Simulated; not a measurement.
# The V2NOS MXene bilayer (AA) under a gate, part 2 of 3

How does the V2NOS MXene bilayer (AA) take up charge from its gate?

Plane-wave DFT, PBE-D3(BJ), built-in PAW (the session's first sound run).

So far. Step 2 (Relaxation): The lattice constant a goes from 2.941 to 2.950 Å.

## (3) Gated layer, added electrons 0, start network

The slab is cut off from its images along the normal. A charged sheet stands for each gate, the layer takes the opposite charge, and a barrier ahead of the sheet keeps electrons from leaking to it. The uncharged case sets the zero; a dense mesh is needed because few carriers fill a small part of the zone.

The cell differs from the one that the last finished run ended in (c 57.611 → 55.634 Å).

The input, input.yaml:

```yaml
crystal:
  lattice:
    - [2.950184151, 0.0, 0.0]
    - [-1.4750920755, 2.5549344206, 0.0]
    - [0.0, 0.0, 55.6338813264]
  atoms:
    - { symbol: S, position: [0.3333333333, 0.6666666667, 0.3891513496] }
    - { symbol: V, position: [0.6666666667, 0.3333333333, 0.4179838107] }
    - { symbol: "N", position: [0.0, 0.0, 0.4374949014] }
    - { symbol: V, position: [0.3333333333, 0.6666666667, 0.4575392851] }
    - { symbol: O, position: [0.6666666667, 0.3333333333, 0.4753788977] }
    - { symbol: S, position: [0.3333333333, 0.6666666667, 0.5246571413] }
    - { symbol: V, position: [0.6666666667, 0.3333333333, 0.5534229262] }
    - { symbol: "N", position: [0.0, 0.0, 0.5729916297] }
    - { symbol: V, position: [0.3333333333, 0.6666666667, 0.5932639681] }
    - { symbol: O, position: [0.6666666667, 0.3333333333, 0.6108486504] }
  periodic: [true, true, false]
  symmetry: { detect: true }
kpoints:
  mp_grid: { grid: [42, 42, 1] }
  band_path:
    path: [[0, 0, 0], [0.5, 0, 0], [0.33333333, 0.33333333, 0], [0, 0, 0]]
    npoints: 16
hamiltonian:
  xc: pbe
  dispersion: d3bj
scf:
  occupations: { method: fermi_dirac, width: 0.05 }
  convergence: { dr2_threshold: 1.0e-10 }
output:
  forces: true
  eigenvalues: true
  dos: { projected: true, e_range: [-3, 3], de: 0.01 }
  write_potential: true
  write_density: true
  volumetric_format: npy
  elf: true
external_charges:
  - { charge: 0, barrier: 10, axis: 3, height: 36.484, sigma: 0.25 }
```

The run is started by

```bash
dft run input.yaml --threads 4 --pin off --max-ram 12288MiB --backend cpu --events-out ev --progress --plain --runs-dir out
```

Numbers of over 12 decimals in the logs are rounded to 6 here.

The log of the run:

```text
[...]
Crystal: 10 atoms, lattice volume = 419.342 Å³
Basis set: ecut = 420 eV, 8045 PW (Γ), exchange–correlation on 40×40×750 points (8 copies of the dense FFT grid, shifted against one another)
Bands: 53, of which v1, the nominal top of the filled ones, is band 43 counted from 1 (42 counted from 0)
Symmetry: 6 space group operations
[...]
k-points: 169 of 1764 (time reversal used)
[...]
SCF iter   1: F=—  HF=-15368.054432 eV  |F-HF|=—  |Δ(HF+E_count)|=         —  Δρ=9.71e-3  dr2=9.48e0  ethr=1.77e-3  ⟨swp⟩=11.2  Hψ=58429  notcnv=0
[...]
SCF iter  12: F=-15367.992877 eV  HF=-15367.992877 eV  |F-HF|=1.73e-10  |Δ(HF+E_count)|=   1.96e-9  Δρ=3.09e-8  dr2=5.26e-12  ethr=1.00e-12  ⟨swp⟩=17.5  Hψ=77455  notcnv=0
SCF 1 converged in 12 iterations: F = -15367.992877 eV  dr2 = 5.26e-12
  Residual-converged pass: ⟨swp⟩=1.0  Hψ=9639  notcnv=0  max |occ|·‖R‖ = 7.1e-9 eV (tolerance 1.0e-8 eV)  dr2=5.26e-12  dr2_onsite=4.27e-13  max |Δocc| = 4.8e-12
[...]
NSCF: frozen V_eff on 49 k-points
[...]
SCF converged after 12 iterations
Free energy (F): -15367.992877 eV
[...]
Internal energy: -15367.942977 eV  (E = F + TS)
E sigma→0 (E₀):  -15367.967927 eV
Entropy (-TS):   -0.049900 eV (-4.990 meV/atom)
Fermi energy:    -5.760762 eV
[...]
--- Forces (eV/Å), atoms and charges each counted from 1 ---
  atom   1  S     -0.00000000    -0.00000000    -0.00677304
  atom   2  V      0.00000000     0.00000000     0.02372897
  atom   3  N     -0.00000000    -0.00000000    -0.01869843
  atom   4  V     -0.00000000     0.00000000    -0.00040381
  atom   5  O      0.00000000     0.00000000     0.00375636
  atom   6  S      0.00000000     0.00000000     0.00435311
  atom   7  V      0.00000000     0.00000000    -0.00807579
  atom   8  N      0.00000000    -0.00000000    -0.00361295
  atom   9  V      0.00000000     0.00000000     0.00342096
  atom  10  O     -0.00000000     0.00000000    -0.01587772
  external charge   1     0.00000000     0.00000000     0.01818324
  max |Σ_I F_I| component, the external charges' with the atoms': 8.98e-7 eV/Å
--- Band table (eV; the first three rows and the last of 169) ---
  k-point 0: bands = [... 39 lower, -6.8341, -6.1654, -6.0506, -6.0506, -6.0271, -6.0149, -6.0149, -5.4162, ... 6 higher]
  k-point 1: bands = [... 39 lower, -6.8574, -6.2442, -6.1677, -6.0245, -5.9872, -5.9439, -5.8996, -5.4138, ... 6 higher]
  k-point 2: bands = [... 39 lower, -6.9163, -6.3522, -6.2880, -5.9601, -5.9189, -5.8319, -5.7836, -5.4024, ... 6 higher]
  k-point 168: bands = [... 39 lower, -9.0439, -5.9857, -5.8867, -5.8080, -5.7690, -5.3635, -5.2961, -4.8721, ... 6 higher]
```

It took 3.6 min on 4 threads of Arm Neoverse V1, shared host; peak memory 2.5 GiB.

Reading the cycles: dr2 is the Hartree energy of the density residual (eV), the measure of convergence; HF is the Harris–Foulkes estimate of the energy, which meets the free energy F at convergence.

This step gave:

| Property | Result |
| --- | --- |
| energy at zero smearing | -15367.9679 eV |
| potential beyond the upper barrier and gate, less the barrier, from the Fermi level | 6.300 eV |

Running mean over a fixed 2.5 Å (it still follows the layers) of the planar mean; beyond a gate it holds the 10 eV model barrier. The electron's electrostatic potential energy less the Fermi level by z:

```csv
z (Å),electron's electrostatic potential energy less the Fermi level (eV)
6,5.22
8,5.22
10,5.22
12,5.22
14,5.22
16,5.22
18,5.22
20,3.20
22,-7.76
24,-11.5
26,-8.11
28,-0.166
30,-9.57
32,-11.6
34,-4.98
36,9.21
38,16.2
40,16.3
42,16.3
44,16.3
46,16.3
48,16.3
50,16.3
```

The density of states has structure finer than the step of the table below, so its rows give means over 0.1 eV, whole bins alone (the curve runs from -3 to 1.69 eV). Peaks (eV: height): -2.92: 9.59, 0.37: 14.9, 0.52: 26.0, 0.97: 25.8, 1.00: 28.3, 1.27: 27.0, 1.38: 35.4.

The density of states by energy, zero at the Fermi level; means over each step:

energy (eV), density of states (states/eV a cell) and a bar:
```
     -2.9        7.9 ########
     -2.8        3.8 ###
     -2.7        3.2 ###
     -2.6        2.9 ##
     -2.5        2.9 ##
     -2.4        3.1 ###
     -2.3        3.0 ##
     -2.2        2.7 ##
     -2.1        2.8 ##
     -2.0        2.9 ##
     -1.9        3.1 ##
     -1.8        3.4 ###
     -1.7        3.1 ###
     -1.6        4.0 ###
     -1.5        4.2 ####
     -1.4        3.9 ###
     -1.3        4.0 ####
     -1.2        4.3 ####
     -1.1        4.5 ####
     -1.0        5.3 #####
     -0.9        4.7 ####
     -0.8        3.5 ###
     -0.7        2.9 ##
     -0.6        2.5 ##
     -0.5        2.4 ##
     -0.4        2.9 ##
     -0.3        4.0 ###
     -0.2        5.3 #####
     -0.1        7.1 #######
      0.0        6.4 ######
      0.1        4.9 ####
      0.2        4.7 ####
      0.3        7.0 #######
      0.4       12.3 #############
      0.5       21.0 ######################
      0.6       13.5 ##############
      0.7        7.9 ########
      0.8        4.7 ####
      0.9        9.3 #########
      1.0       17.9 ###################
      1.1        4.1 ####
      1.2       13.6 ##############
      1.3       19.4 ####################
      1.4       28.2 ##############################
      1.5        6.3 ######
      1.6        0.8
```

Projected DOS per atom over height of the atomic layer and energy from the Fermi level. Layers: S V N V O S V N V O from below.

Ten even steps from '0' (0.04 states/eV) to '9' (6.17 states/eV), each cell a mean:
```
0000000000
1914019140
0402004020
0305003150
0102001030
0307003070
0203002030
0101001020
0102001020
0001000010
0000000000
0000000000
0101001010
0100001000
0100001000
0100011000
0100000000
0000010000
1000010000
1000010000
1000010000
2000030000
```
Columns: height of the atomic layer (Å) from 21.6 to 34.0 (not evenly spaced); rows upwards: energy from the Fermi level (eV) from -2.98 to 1.67.

The electronic bands at the labelled points (eV, zero at the Fermi level):

```csv
point,band 40,band 41,band 42,band 43,band 44,band 45,band 46,band 47
Γ,-1.07,-0.40,-0.29,-0.29,-0.27,-0.25,-0.25,0.34
halfway,-1.54,-1.49,-1.34,0.00,0.02,0.41,0.49,0.61
M,-1.67,-1.64,-1.63,0.31,0.34,0.53,0.53,1.00
halfway,-2.93,-0.89,-0.80,0.38,0.39,0.40,0.45,1.01
K,-3.28,-0.23,-0.13,-0.05,-0.01,0.40,0.46,0.89
halfway,-2.23,-0.89,-0.78,-0.42,-0.33,0.68,0.71,0.88
Γ,-1.07,-0.40,-0.29,-0.29,-0.27,-0.25,-0.25,0.34
```

Electrostatic potential energy in the ca plane at fractional y = 0.333, with atoms of V and O within 0.2 Å of it. With pseudopotentials it is smooth inside the atoms' cores, unlike the true potential.

Values in eV, 5 rows by 16 columns, each cell a mean:
```
-28  -8 -13 -18  -1  -4 -11 -35 -16  -8 -21  -7   1   7  11  11
-32  -8 -21 -35  -1  -2 -16 -33 -23  -6 -36 -17   1   7  11  10
-28  -8 -13 -18  -1  -4 -11 -35 -16  -8 -21  -7   1   7  11  11
-10 -12 -17  -4  -1 -10 -11 -10  -9 -18 -11  -1   1   7  11  11
-10 -12 -17  -4  -1 -10 -11 -10  -9 -18 -11  -1   1   7  11  11
```
Columns run along c (16.0 Å, from fractional 0.42 to 0.71 of the cell; values clipped at the 3rd and 97th percentile), rows up along a (3.0 Å). Atoms in or near the plane, at fractional coordinates: O at (0.48, 0.67), V at (0.55, 0.67), O at (0.61, 0.67).

ELF in the ca plane at fractional y = 0.333, with atoms of V and O within 0.2 Å of it. It is the smooth field of the valence electrons, not physical close to the nuclei.

Ten even steps from '0' (0.00) to '9' (0.84), each cell a mean:
```
00245663255223212799720145652354223113799741
00011222688611126878960012222788511127879973
00000112788721127847970001113888611138748974
00012332588512115889950012322688412126989963
01356764233234212588620256763243233112688641
13689987311466211123100589986212475211133200
14799997423676212100001699997423685212100000
13688986311365211134200489986211465211234210
```
Columns run along c (16.0 Å, from fractional 0.36 to 0.64 of the cell), rows up along a (3.0 Å). Atoms in or near the plane, at fractional coordinates: V at (0.42, 0.67), O at (0.48, 0.67), V at (0.55, 0.67), O at (0.61, 0.67).

Valence density in the ca plane at fractional y = 0.333, with atoms of V and O within 0.2 Å of it. It is the smooth field of the valence electrons, not physical close to the nuclei.

Values in e/Å³, 5 rows by 16 columns, each cell a mean:
```
 0  0  0  0  0  0  0  3  1  0  2  1  0  0  1  3
 0  0  0  0  0  0  1 11  2  0  4  2  0  0  4  9
 0  0  0  0  0  0  0  3  1  0  2  1  0  0  1  3
 0  0  0  0  0  0  1  0  1  1  0  0  0  1  0  0
 0  0  0  0  0  0  1  0  1  1  0  0  0  1  0  0
```
Columns run along c (16.0 Å, from fractional 0.28 to 0.57 of the cell), rows up along a (3.0 Å). Atoms in or near the plane, at fractional coordinates: V at (0.42, 0.67), O at (0.48, 0.67), V at (0.55, 0.67).

There is no gap.

## (4) Gated layer, added electrons -1×10¹³ per cm², start atoms

input.yaml, as its differences from that of step 3:

```diff
@@ -18,7 +18,5 @@
   symmetry: { detect: true }
+total_charge: 0.007538
 kpoints:
   mp_grid: { grid: [42, 42, 1] }
-  band_path:
-    path: [[0, 0, 0], [0.5, 0, 0], [0.33333333, 0.33333333, 0], [0, 0, 0]]
-    npoints: 16
 hamiltonian:
@@ -32,3 +30,2 @@
   eigenvalues: true
-  dos: { projected: true, e_range: [-3, 3], de: 0.01 }
   write_potential: true
@@ -36,4 +33,4 @@
   volumetric_format: npy
-  elf: true
 external_charges:
   - { charge: 0, barrier: 10, axis: 3, height: 36.484, sigma: 0.25 }
+  - { charge: -0.007538, axis: 3, height: 37.984, sigma: 0.33 }
```

The log of the run:

```text
[...]
Crystal: 10 atoms, lattice volume = 419.342 Å³
Basis set: ecut = 420 eV, 8045 PW (Γ), exchange–correlation on 40×40×750 points (8 copies of the dense FFT grid, shifted against one another)
Bands: 53, of which v1, the nominal top of the filled ones, is band 43 counted from 1 (42 counted from 0)
Symmetry: 6 space group operations
[...]
k-points: 169 of 1764 (time reversal used)
[...]
SCF iter   1: F=—  HF=-15376.885754 eV  |F-HF|=—  |Δ(HF+E_count)|=         —  Δρ=9.21e-2  dr2=4.32e1  ethr=3.10e-3  ⟨swp⟩=12.3  Hψ=61285  notcnv=0  defer=7
[...]
SCF iter  13: F=-15367.943126 eV  HF=-15367.943126 eV  |F-HF|=9.91e-10  |Δ(HF+E_count)|=   5.62e-9  Δρ=6.14e-8  dr2=2.24e-11  ethr=1.00e-12  ⟨swp⟩=22.0  Hψ=92222  notcnv=0
SCF 1 converged in 13 iterations: F = -15367.943126 eV  dr2 = 2.24e-11
[...]
SCF converged after 13 iterations
Free energy (F): -15367.943126 eV
[...]
Internal energy: -15367.893134 eV  (E = F + TS)
E sigma→0 (E₀):  -15367.918130 eV
Entropy (-TS):   -0.049992 eV (-4.999 meV/atom)
Fermi energy:    -6.077449 eV
[...]
--- Forces (eV/Å), atoms and charges each counted from 1 ---
  atom   1  S      0.00000000     0.00000000    -0.00676822
  atom   2  V      0.00000000     0.00000000     0.02370766
  atom   3  N     -0.00000000    -0.00000000    -0.01869326
  atom   4  V      0.00000000     0.00000000    -0.00036531
  atom   5  O      0.00000000     0.00000000     0.00374407
  atom   6  S      0.00000000     0.00000000     0.00233517
  atom   7  V      0.00000000     0.00000000    -0.01417607
  atom   8  N      0.00000000    -0.00000000    -0.00921634
  atom   9  V      0.00000000     0.00000000     0.06316266
  atom  10  O     -0.00000000     0.00000000    -0.06030722
  external charge   1     0.00000000     0.00000000     0.01726139
  external charge   2     0.00000000     0.00000000    -0.00068261
  max |Σ_I F_I| component, the external charges' with the atoms': 1.93e-6 eV/Å
--- Band table (eV; the first three rows and the last of 169) ---
  k-point 0: bands = [... 39 lower, -7.1492, -6.4797, -6.3672, -6.3672, -6.3409, -6.3293, -6.3293, -5.7316, ... 6 higher]
  k-point 1: bands = [... 39 lower, -7.1725, -6.5594, -6.4820, -6.3411, -6.3015, -6.2596, -6.2136, -5.7292, ... 6 higher]
  k-point 2: bands = [... 39 lower, -7.2316, -6.6679, -6.6021, -6.2766, -6.2331, -6.1472, -6.0978, -5.7179, ... 6 higher]
  k-point 168: bands = [... 39 lower, -9.3604, -6.3016, -6.2015, -6.1242, -6.0845, -5.6798, -5.6101, -5.1883, ... 6 higher]
```

Wall time 3.6 min (4 threads); peak memory 2.5 GiB.

Numbers from this step:

```yaml
energy_at_zero_smearing: -15367.9181 eV
potential_beyond_the_upper_barrier_and_gate_less_the_barrier_from_the_fermi_level: 6.934 eV
```

Force by atom:

```
atom  x (eV/Å)  y (eV/Å)  z (eV/Å)    size
  S1    0.0000    0.0000   -0.0068  0.0068
  V2    0.0000    0.0000    0.0237  0.0237
  N3    0.0000    0.0000   -0.0187  0.0187
  V4    0.0000    0.0000   -0.0004  0.0004
  O5    0.0000    0.0000    0.0037  0.0037
  S6    0.0000    0.0000    0.0023  0.0023
  V7    0.0000    0.0000   -0.0142  0.0142
  N8    0.0000    0.0000   -0.0092  0.0092
  V9    0.0000    0.0000    0.0632  0.0632
 O10    0.0000    0.0000   -0.0603  0.0603
```

Against the uncharged case this takes -0.63 V.

## (5) Gated layer, added electrons -2×10¹³ per cm², start atoms

input.yaml, as its differences from that of step 4:

```diff
@@ -18,3 +18,3 @@
   symmetry: { detect: true }
-total_charge: 0.007538
+total_charge: 0.015075
 kpoints:
@@ -35,2 +35,2 @@
   - { charge: 0, barrier: 10, axis: 3, height: 36.484, sigma: 0.25 }
-  - { charge: -0.007538, axis: 3, height: 37.984, sigma: 0.33 }
+  - { charge: -0.015075, axis: 3, height: 37.984, sigma: 0.33 }
```

The log of the run:

```text
[...]
Crystal: 10 atoms, lattice volume = 419.342 Å³
Basis set: ecut = 420 eV, 8045 PW (Γ), exchange–correlation on 40×40×750 points (8 copies of the dense FFT grid, shifted against one another)
Bands: 53, of which v1, the nominal top of the filled ones, is band 43 counted from 1 (42 counted from 0)
Symmetry: 6 space group operations
[...]
k-points: 169 of 1764 (time reversal used)
[...]
--- Band table (eV; the first three rows and the last of 169) ---
  k-point 0: bands = [... 39 lower, -7.4649, -6.7946, -6.6843, -6.6843, -6.6552, -6.6443, -6.6443, -6.0477, ... 6 higher]
  k-point 1: bands = [... 39 lower, -7.4883, -6.8753, -6.7968, -6.6582, -6.6164, -6.5759, -6.5280, -6.0453, ... 6 higher]
  k-point 2: bands = [... 39 lower, -7.5475, -6.9843, -6.9168, -6.5937, -6.5478, -6.4632, -6.4124, -6.0340, ... 6 higher]
  k-point 168: bands = [... 39 lower, -9.6776, -6.6181, -6.5168, -6.4411, -6.4006, -5.9968, -5.9246, -5.5051, ... 6 higher]
[key lines of the parts left out:]
SCF converged after 13 iterations
Free energy (F): -15367.888857 eV
Fermi energy:    -6.394709 eV
```

Wall time 3.6 min (4 threads); peak memory 2.5 GiB; 14 min of CPU time.

Against the uncharged case this takes -1.27 V.

## (6) Gated layer, added electrons -4×10¹³ per cm², start atoms

input.yaml, as its differences from that of step 5:

```diff
@@ -18,3 +18,3 @@
   symmetry: { detect: true }
-total_charge: 0.015075
+total_charge: 0.03015
 kpoints:
@@ -35,2 +35,2 @@
   - { charge: 0, barrier: 10, axis: 3, height: 36.484, sigma: 0.25 }
-  - { charge: -0.015075, axis: 3, height: 37.984, sigma: 0.33 }
+  - { charge: -0.03015, axis: 3, height: 37.984, sigma: 0.33 }
```

The log of the run:

```text
[...]
Crystal: 10 atoms, lattice volume = 419.342 Å³
Basis set: ecut = 420 eV, 8045 PW (Γ), exchange–correlation on 40×40×750 points (8 copies of the dense FFT grid, shifted against one another)
Bands: 53, of which v1, the nominal top of the filled ones, is band 43 counted from 1 (42 counted from 0)
Symmetry: 6 space group operations
[...]
k-points: 169 of 1764 (time reversal used)
[...]
--- Band table (eV; the first three rows and the last of 169) ---
  k-point 0: bands = [... 39 lower, -8.0980, -7.4267, -7.3204, -7.3204, -7.2852, -7.2760, -7.2760, -6.6816, ... 6 higher]
  k-point 1: bands = [... 39 lower, -8.1216, -7.5091, -7.4279, -7.2943, -7.2480, -7.2106, -7.1584, -6.6792, ... 6 higher]
  k-point 2: bands = [... 39 lower, -8.1812, -7.6191, -7.5477, -7.2298, -7.1791, -7.0974, -7.0432, -6.6680, ... 6 higher]
  k-point 168: bands = [... 39 lower, -10.3137, -7.2530, -7.1490, -7.0766, -7.0346, -6.6326, -6.5555, -6.1405, ... 6 higher]
[key lines of the parts left out:]
SCF converged after 13 iterations
Free energy (F): -15367.766703 eV
Fermi energy:    -7.031028 eV
```

Run time: 3.6 min. Hardware: 4 threads; peak memory 2.5 GiB; 14 min of CPU time.

Against the uncharged case this takes -2.54 V.

## (7) Gated layer, added electrons -7×10¹³ per cm², start atoms

input.yaml, as its differences from that of step 6:

```diff
@@ -18,3 +18,3 @@
   symmetry: { detect: true }
-total_charge: 0.03015
+total_charge: 0.052763
 kpoints:
@@ -35,2 +35,2 @@
   - { charge: 0, barrier: 10, axis: 3, height: 36.484, sigma: 0.25 }
-  - { charge: -0.03015, axis: 3, height: 37.984, sigma: 0.33 }
+  - { charge: -0.052763, axis: 3, height: 37.984, sigma: 0.33 }
```

The log of the run:

```text
[...]
Crystal: 10 atoms, lattice volume = 419.342 Å³
Basis set: ecut = 420 eV, 8045 PW (Γ), exchange–correlation on 40×40×750 points (8 copies of the dense FFT grid, shifted against one another)
Bands: 53, of which v1, the nominal top of the filled ones, is band 43 counted from 1 (42 counted from 0)
Symmetry: 6 space group operations
[...]
k-points: 169 of 1764 (time reversal used)
[...]
--- Band table (eV; the first three rows and the last of 169) ---
  k-point 0: bands = [... 39 lower, -9.0520, -8.3796, -8.2788, -8.2788, -8.2339, -8.2278, -8.2278, -7.6368, ... 6 higher]
  k-point 1: bands = [... 39 lower, -9.0757, -8.4645, -8.3785, -8.2527, -8.1996, -8.1674, -8.1077, -7.6344, ... 6 higher]
  k-point 2: bands = [... 39 lower, -9.1358, -8.5758, -8.4980, -8.1881, -8.1303, -8.0536, -7.9930, -7.6231, ... 6 higher]
  k-point 168: bands = [... 39 lower, -11.2721, -8.2096, -8.1014, -8.0341, -7.9896, -7.5905, -7.5059, -7.0978, ... 6 higher]
[key lines of the parts left out:]
SCF converged after 13 iterations
Free energy (F): -15367.549315 eV
Fermi energy:    -7.989611 eV
```

Run time: 3.7 min. Hardware: 4 threads; peak memory 2.5 GiB.

Against the uncharged case this takes -4.46 V.

(Part 2 of 3 ends here.)

[Logs are printed without paths, hosts, clocks, repeated set-up lines and the standing remarks that a program may print on its own settings, such as how far it seeks lower states.]

[Hosts, paths, dates, database ids (printed as entryN), source tags and the programs' standing remarks are cut or masked in the printed files.]

[Maps of the electrostatic potential energy from the program leave out the sawtooth potential of an applied field or a dipole correction, so their vacuum need not be flat; planar profiles and work functions include it.]

[The density of states shown here was stored with 400 of the rows of the run's finer table, so its peaks can read low, often by over a quarter, or be missed, and its means over a window can be off by a tenth or more.]
